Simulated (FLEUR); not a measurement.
## Magnetic state of KNiF3 from several starts

Does KNiF3 prefer parallel or opposed moments?

Program: FLEUR MaX-R8.1. Level of theory: PBEsol; all-electron FLAPW, Dirac cores, scalar-relativistic bands. Results are calculated unless marked as measured.

The database entry behind the starting cell differs from later determinations by our own check (about 0.35 % short), so it need not match the best structure at ambient conditions.

## 1. The structure

Symmetry: Pm-3m, No. 221, cubic system. Conventional cell: a = 4.000 Å, b = 4.000 Å, c = 4.000 Å, α = 90.00°, β = 90.00°, γ = 90.00°. Nearest to K lie 12 F at 2.83 Å. Nearest to Ni lie 6 F at 2.00 Å. Nearest to F lie 2 Ni at 2.00 Å and 4 K at 2.83 Å. Farther neighbours and most contacts between anions are not listed.

As a file:

```cif
data_structure
_symmetry_space_group_name_H-M 'P 1'
_symmetry_Int_Tables_number 1
_cell_length_a 4.0000
_cell_length_b 4.0000
_cell_length_c 4.0000
_cell_angle_alpha 90.000
_cell_angle_beta 90.000
_cell_angle_gamma 90.000
_cell_volume 64.00
loop_
_atom_site_label
_atom_site_type_symbol
_atom_site_fract_x
_atom_site_fract_y
_atom_site_fract_z
_atom_site_occupancy
K1 K 0.00000 0.00000 0.00000 1
Ni2 Ni 0.50000 0.50000 0.50000 1
F3 F 0.50000 0.50000 0.00000 1
F4 F 0.00000 0.50000 0.50000 1
F5 F 0.50000 0.00000 0.50000 1
```

## 2. Order 1, typed as ferro +

The parallel start comes first: it shows whether parallel moments hold.

inpgen writes inp.xml from crystal.txt; cutoffs, mixing, functional, smearing and local orbitals are then set in the file. The k list default-1 (kpts.xml, not shown) is a Γ-centred 6×6×6 mesh; where the ranks do not divide the number of points, some are split in two of half the weight.

inp.xml

```
<?xml version="1.0" encoding="UTF-8" standalone="no"?>
<fleurInput fleurInputVersion="0.39">
   <comment>
      KNiF3
   </comment>
   <calculationSetup>
      <cutoffs Kmax="4.4" Gmax="13.2" GmaxXC="13.2" numbands="0"/>
      <scfLoop itmax="130" minDistance="0.00002" maxIterBroyd="15" imix="Anderson" alpha="0.05" precondParam="0.0" spinf="2.0" sdNocoIR="T"/>
      <coreElectrons ctail="T" frcor="F" kcrel="0" coretail_lmax="0"/>
      <xcFunctional name="PBEs" relativisticCorrections="F"/>
      <magnetism jspins="2"/>
      <soc l_soc="F" theta="0.0" phi="0.0" spav="F"/>
      <expertModes spex="0" secvar="F"/>
      <geometryOptimization l_f="F" forcealpha="1.0" forcemix="BFGS" epsdisp="0.00001" epsforce="0.00001"/>
      <ldaU l_linMix="F" mixParam="0.05" spinf="1.0"/>
   </calculationSetup>
   <cell>
      <bzIntegration valenceElectrons="48.0" mode="hist" fermiSmearingEnergy="0.00183747">
         <kPointListSelection listName="default-1"/>
         <xi:include xmlns:xi="http://www.w3.org/2001/XInclude" href="kpts.xml"> </xi:include>
      </bzIntegration>
      <xi:include xmlns:xi="http://www.w3.org/2001/XInclude" href="sym.xml"> </xi:include>
      <bulkLattice scale="1.0">
         <bravaisMatrix>
            <row-1>    7.5589044983999996     0.0000000000000000     0.0000000000000000</row-1>
            <row-2>    0.0000000000000000     7.5589044983999996     0.0000000000000000</row-2>
            <row-3>    0.0000000000000000     0.0000000000000000     7.5589044983999996</row-3>
         </bravaisMatrix>
      </bulkLattice>
   </cell>
   <atomSpecies>
      <species name="Potassium (K)" element="K" atomicNumber="19">
         <mtSphere radius="2.8" gridPoints="925" logIncrement="0.013"/>
         <atomicCutoffs lmax="10" lnonsphr="8"/>
         <electronConfig flipSpins="F">
            <coreConfig>(1s1/2) (2s1/2) (2p1/2) (2p3/2)</coreConfig>
            <valenceConfig>(3s1/2) (3p1/2) (3p3/2) (4s1/2)</valenceConfig>
            <stateOccupation state="(4s1/2)" spinUp="0.500000" spinDown="0.500000"/>
         </electronConfig>
         <energyParameters s="4" p="4" d="3" f="4"/>
         <lo type="SCLO" l="0" n="3" eDeriv="0"/>
         <lo type="SCLO" l="1" n="3" eDeriv="0"/>
      </species>
      <species name="Nickel (Ni2.002" element="Ni" atomicNumber="28">
         <mtSphere radius="2.35" gridPoints="777" logIncrement="0.016"/>
         <atomicCutoffs lmax="8" lnonsphr="6"/>
         <electronConfig flipSpins="F">
            <coreConfig>(1s1/2) (2s1/2) (2p1/2) (2p3/2)</coreConfig>
            <valenceConfig>(3s1/2) (3p1/2) (3p3/2) (4s1/2) (3d3/2) (3d5/2)</valenceConfig>
            <stateOccupation state="(3d3/2)" spinUp="2.0" spinDown="1.2"/>
            <stateOccupation state="(3d5/2)" spinUp="3.0" spinDown="1.8"/>
         </electronConfig>
         <energyParameters s="4" p="4" d="3" f="4"/>
         <lo type="SCLO" l="0" n="3" eDeriv="0"/>
         <lo type="SCLO" l="1" n="3" eDeriv="0"/>
      </species>
      <species name="Fluorine (F)" element="F" atomicNumber="9">
         <mtSphere radius="1.33" gridPoints="441" logIncrement="0.024"/>
         <atomicCutoffs lmax="6" lnonsphr="4"/>
         <electronConfig flipSpins="F">
            <coreConfig>(1s1/2)</coreConfig>
            <valenceConfig>(2s1/2) (2p1/2) (2p3/2)</valenceConfig>
            <stateOccupation state="(2p1/2)" spinUp="0.833333" spinDown="0.833333"/>
            <stateOccupation state="(2p3/2)" spinUp="1.666667" spinDown="1.666667"/>
         </electronConfig>
         <energyParameters s="2" p="2" d="3" f="4"/>
      </species>
   </atomSpecies>
   <atomGroups>
      <atomGroup species="Potassium (K)">
         <relPos label="                   1">.0000000000 .0000000000 .0000000000</relPos>
         <force calculate="T" relaxXYZ="TTT"/>
      </atomGroup>
      <atomGroup species="Nickel (Ni2.002">
         <relPos label="                   2">1.000/2.000 1.000/2.000 1.000/2.000</relPos>
         <force calculate="T" relaxXYZ="TTT"/>
      </atomGroup>
      <atomGroup species="Fluorine (F)">
         <relPos label="                   3">1.000/2.000 1.000/2.000 .0000000000</relPos>
         <relPos label="                   4">.0000000000 1.000/2.000 1.000/2.000</relPos>
         <relPos label="                   5">1.000/2.000 .0000000000 1.000/2.000</relPos>
         <force calculate="T" relaxXYZ="TTT"/>
      </atomGroup>
   </atomGroups>
   <output dos="F" band="F" slice="F">
      <bandDOS minEnergy="-.5*Htr" maxEnergy="0.5*Htr" sigma="0.015" storeEVData="T"/>
      <plotting iplot="0" polar="F">
         <plot TwoD="T" vec1="  1.0  0.0  0.0" vec2="  0.0  1.0  0.0" vec3="  0.0  0.0  1.0" zero="  0.0  0.0  0.0" file="plot"/>
      </plotting>
      <moessbauerParams electricFieldGradient="F" isomerShift="F" coreHyperfine="F" valenceHyperfine="F"/>
   </output>
</fleurInput>
```

crystal.txt

```
KNiF3
&input film=F cartesian=F /
4.00000000000  0.00000000000  0.00000000000
0.00000000000  4.00000000000  0.00000000000
0.00000000000  0.00000000000  4.00000000000
1.8897261246
1.0 1.0 1.0

5
19 0.00000000000  0.00000000000  0.00000000000
28 0.50000000000  0.50000000000  0.50000000000 : 2.002
9 0.50000000000  0.50000000000  0.00000000000
9 0.00000000000  0.50000000000  0.50000000000
9 0.50000000000  0.00000000000  0.50000000000

&kpt div1=6 div2=6 div3=6 gamma=T /
```

The run is started by

```bash
$ OMP_NUM_THREADS=1 inpgen -f crystal.txt > inpgen.log  # inp.xml is then edited as shown
$ OMP_NUM_THREADS=1 mpirun -n 4 fleur_MPI > fleur.log
```

What it wrote:

```text
Welcome to FLEUR        (www.flapw.de)
      MaX-Release 8.1          (www.max-centre.eu)

 ========== k-point set info ==========
 Selected k-point list: default-1
 k-point list type: mesh
 6 x 6 x 6
 Number of k points: 20

 ------------Calculation Setup---------------------------
 Number of MPI-tasks      :            4
 Number of PE/node        :            4
 Number of OMP-threads    :            1
 k-points in parallel     :            4
 pe's per k-point         :            1
 No of k-point loops      :            5
 Eigenvalue solver        :       lapack
 Number of basis functions:          662
 Approximate size of matrices (H+S) per k-point:         0.007 GB
 --------------------------------------------------------
 Iteration:     1   Distance:      19.40036839 me/bohr^3
 Iteration:     2   Distance:      18.27350260 me/bohr^3
 Iteration:     3   Distance:      13.11010405 me/bohr^3
 Iteration:     4   Distance:      11.31356319 me/bohr^3
 Iteration:     5   Distance:       5.63600590 me/bohr^3
 Iteration:     6   Distance:       5.87997347 me/bohr^3
 Iteration:     7   Distance:       3.02421294 me/bohr^3
 Iteration:     8   Distance:       2.22712806 me/bohr^3
 Iteration:     9   Distance:       0.62411050 me/bohr^3
 Iteration:    10   Distance:       0.71251247 me/bohr^3
 Iteration:    11   Distance:       0.34183642 me/bohr^3
 Iteration:    12   Distance:       0.22577177 me/bohr^3
 Iteration:    13   Distance:       0.02854189 me/bohr^3
 Iteration:    14   Distance:       0.04698628 me/bohr^3
 Iteration:    15   Distance:       0.01626732 me/bohr^3
 Iteration:    16   Distance:       0.01539831 me/bohr^3
 Iteration:    17   Distance:       0.00610919 me/bohr^3
 Iteration:    18   Distance:       0.00092183 me/bohr^3
 Iteration:    19   Distance:       0.00032553 me/bohr^3
 Iteration:    20   Distance:       0.00027308 me/bohr^3
 Iteration:    21   Distance:       0.00009112 me/bohr^3
 Iteration:    22   Distance:       0.00001857 me/bohr^3

 ********************************************************************
 Run finished successfully
 Stop message:
   all done
 ********************************************************************

--- out.xml (last complete iteration) ---
<iteration numberForCurrentRun="   22" overallNumber="   22">
         [... left out ...]
         <bandgap value="0.4622247312" units="eV"/>
         <sumValenceSingleParticleEnergies value="-19.7301240763" units="Htr"/>
         <FermiEnergy value="0.3164302981" units="Htr"/>
         <valenceDensity>
            <mtCharges spin="1">
               <mtCharge atomType="1" total="3.9896496" s="1.0074257" p="2.9311132" d="0.0380519" f="0.0090304"/>
               <mtCharge atomType="2" total="9.3537104" s="1.1504405" p="3.1888406" d="4.9438522" f="0.0466728"/>
               <mtCharge atomType="3" total="2.7300658" s="0.7753526" p="1.9530382" d="0.0014235" f="0.0002054"/>
            </mtCharges>
            <mtCharges spin="2">
               <mtCharge atomType="1" total="3.9913246" s="1.0076749" p="2.9314235" d="0.0389302" f="0.0092344"/>
               <mtCharge atomType="2" total="7.6001213" s="1.1362394" p="3.1750999" d="3.2212562" f="0.0451434"/>
               <mtCharge atomType="3" total="2.6530540" s="0.7682125" p="1.8837634" d="0.0008782" f="0.0001648"/>
            </mtCharges>
            <spinDependentCharge spin="1" total="24.9993911" interstitial="3.4658336" mtSpheres="21.5335575"/>
            <spinDependentCharge spin="2" total="23.0006089" interstitial="3.4500010" mtSpheres="19.5506080"/>
            <totalCharge value="48.0000000000"/>
         </valenceDensity>
         [... left out ...]
         <allElectronCharges>
            <spinDependentCharge spin="1" total="37.9993911" interstitial="3.4658333" mtSpheres="34.5335578"/>
            <spinDependentCharge spin="2" total="36.0006089" interstitial="3.4500007" mtSpheres="32.5506083"/>
            <totalCharge value="73.9999999953"/>
         </allElectronCharges>
         <magneticMomentsInMTSpheres units="muBohr">
            <globalMagMoment atomType="1" vec="0.00000   0.00000  -0.00167"/>
            <localMagMoment atomType="1" vec="0.00000   0.00000  -0.00167"/>
            <globalMagMoment atomType="2" vec="0.00000   0.00000   1.75359"/>
            <localMagMoment atomType="2" vec="0.00000   0.00000   1.75359"/>
            <globalMagMoment atomType="3" vec="0.00000   0.00000   0.07701"/>
            <localMagMoment atomType="3" vec="0.00000   0.00000   0.07701"/>
         </magneticMomentsInMTSpheres>
         <moessbauerParams unitsHFF="kG" unitsIS="e/bohr^3" unitsEFG="Htr/bohr^2">
         </moessbauerParams>
         <totalEnergy value="    -2419.7514707580" units="Htr">
            <sumOfEigenvalues value="    -1357.2804173982">
               <coreElectrons value="-1337.5502933219"/>
               <valenceElectrons value="-19.7301240763"/>
            </sumOfEigenvalues>
            <densityCoulombPotentialIntegral value="-3640.3757886763"/>
            <densityEffectivePotentialIntegral value="-3804.0680728327"/>
            <chargeDenXCDenIntegral value="-125.2180377320"/>
            <FockExchangeEnergyValence value="0.0000000000"/>
            <FockExchangeEnergyCore value="0.0000000000"/>
            <atomTypeDependentContributions atomType="1">
               <electronNucleiInteractionDifferentMTs value="714.2143593663"/>
               <MadelungTerm value="-7.4570316753"/>
            </atomTypeDependentContributions>
            <atomTypeDependentContributions atomType="2">
               <electronNucleiInteractionDifferentMTs value="1822.7660763989"/>
               <MadelungTerm value="-11.0595264069"/>
            </atomTypeDependentContributions>
            <atomTypeDependentContributions atomType="3">
               <electronNucleiInteractionDifferentMTs value="346.0406332170"/>
               <MadelungTerm value="-19.5955670580"/>
            </atomTypeDependentContributions>
            <tkbTimesEntropy value="0.0000202248"/>
            <freeEnergy value="-2419.7514909828"/>
            <extrapolationTo0K value="-2419.7514808704"/>
         </totalEnergy>
         <densityConvergence units="me/bohr^3">
            <chargeDensity spin="1" distance="0.0000111602"/>
            <chargeDensity spin="2" distance="0.0000098942"/>
            <overallChargeDensity distance="0.0000185671"/>
            <spinDensity distance="0.0000100078"/>
         </densityConvergence>
      </iteration>
```

Wall time 27 s (4 MPI ranks of Intel Xeon 6975P-C (Granite Rapids), shared host); peak memory 0.34 GiB.

Spin moment in the muffin-tin sphere by atom:

```
atom  spin moment in the muffin-tin sphere (μB)
  K1                                       0.00
 Ni2                                       1.75
  F3                                       0.08
  F4                                       0.08
  F5                                       0.08
```

This step gave:

| Property | Result |
| --- | --- |
| free energy | -65844.7924 eV |
| program's band gap on this mesh (in a metal only a level spacing) | 0.4622 eV |
| magnetization | 1.999 μB |
| final state | ferromagnetic |

After 22 cycles the largest moment stands at 1.75 μB.

(Part 1 of 3 ends here.)

[Logs and program files are shortened in this print: banners, set-up blocks, solver, clock and traceback lines can be left out without a mark of their own.]

[Logs are printed without paths, hosts, clocks, repeated set-up lines and the standing remarks that a program may print on its own settings, such as how far it seeks lower states.]

[Hosts, paths, dates, database ids (printed as entryN), source tags and the programs' standing remarks are cut or masked in the printed files.]

[Where a cell is said to come from a database of computed structures, the database is the Materials Project.]
